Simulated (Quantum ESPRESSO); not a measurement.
# Gap and tunnelling decay at a withheld lattice constant: CsGeF3, cubic perovskite type

**Set-up.** Quantum ESPRESSO 7.5 (pw.x, pwcond.x with ikind = 0), PBE, GBRV ultrasoft, cubic crystals. κ is the slowest decay along [001] at mid-gap among three points across the current.

| a (Å) | gap on the mesh (eV) | κ (1/Å) |
| --- | --- | --- |
| 4.276 | 1.025 | 0.087 |
| 4.413 | 1.571 | 0.131 |
| 4.549 | 2.009 | 0.164 |
| 4.686 | 2.350 | 0.187 |

One more run was made and is withheld. What are gap and κ at a = 4.822 Å?

**Fit.** A line through the rows at 4.549 and 4.686 Å gives a gap of 2.009 + 1.993 × (2.350 − 2.009) = 2.69 eV and κ = 0.210 1/Å. The two-band model κ = 0.5123 √(m* E_g/4) needs m* = 0.204 at 4.549 Å; with that mass and the new gap, κ = 0.190 1/Å.

**The withheld run.** The gap is 2.598 eV and κ = 0.206 1/Å. The line misses the gap by +0.091 eV and κ by +1.9 %; the two-band estimate misses κ by −7.9 %.

**Limits.** The structure type is imposed. Local and semilocal gaps and decay constants are too small; no spin-orbit coupling. For an indirect gap m* is a fitting number alone.

Wall times in the study that this comes from, which may hold more runs than are used here (PBE, CsGeF3, 5 atoms), all on 2 MPI ranks of Intel Xeon 6975P-C (Granite Rapids), shared host:

| program | run | k-mesh | cutoff | runs | wall time |
| --- | --- | --- | --- | --- | --- |
| Quantum ESPRESSO's pw.x | SCF | 6×6×6 | 40 Ry | 5 | 6.9 to 10 s each |
| Quantum ESPRESSO's pwcond.x | complex bands | – | – | 5 | 95 s to 2.3 min each |

Each time is that of one step. Some steps read the files of earlier runs, which need not all be listed here.
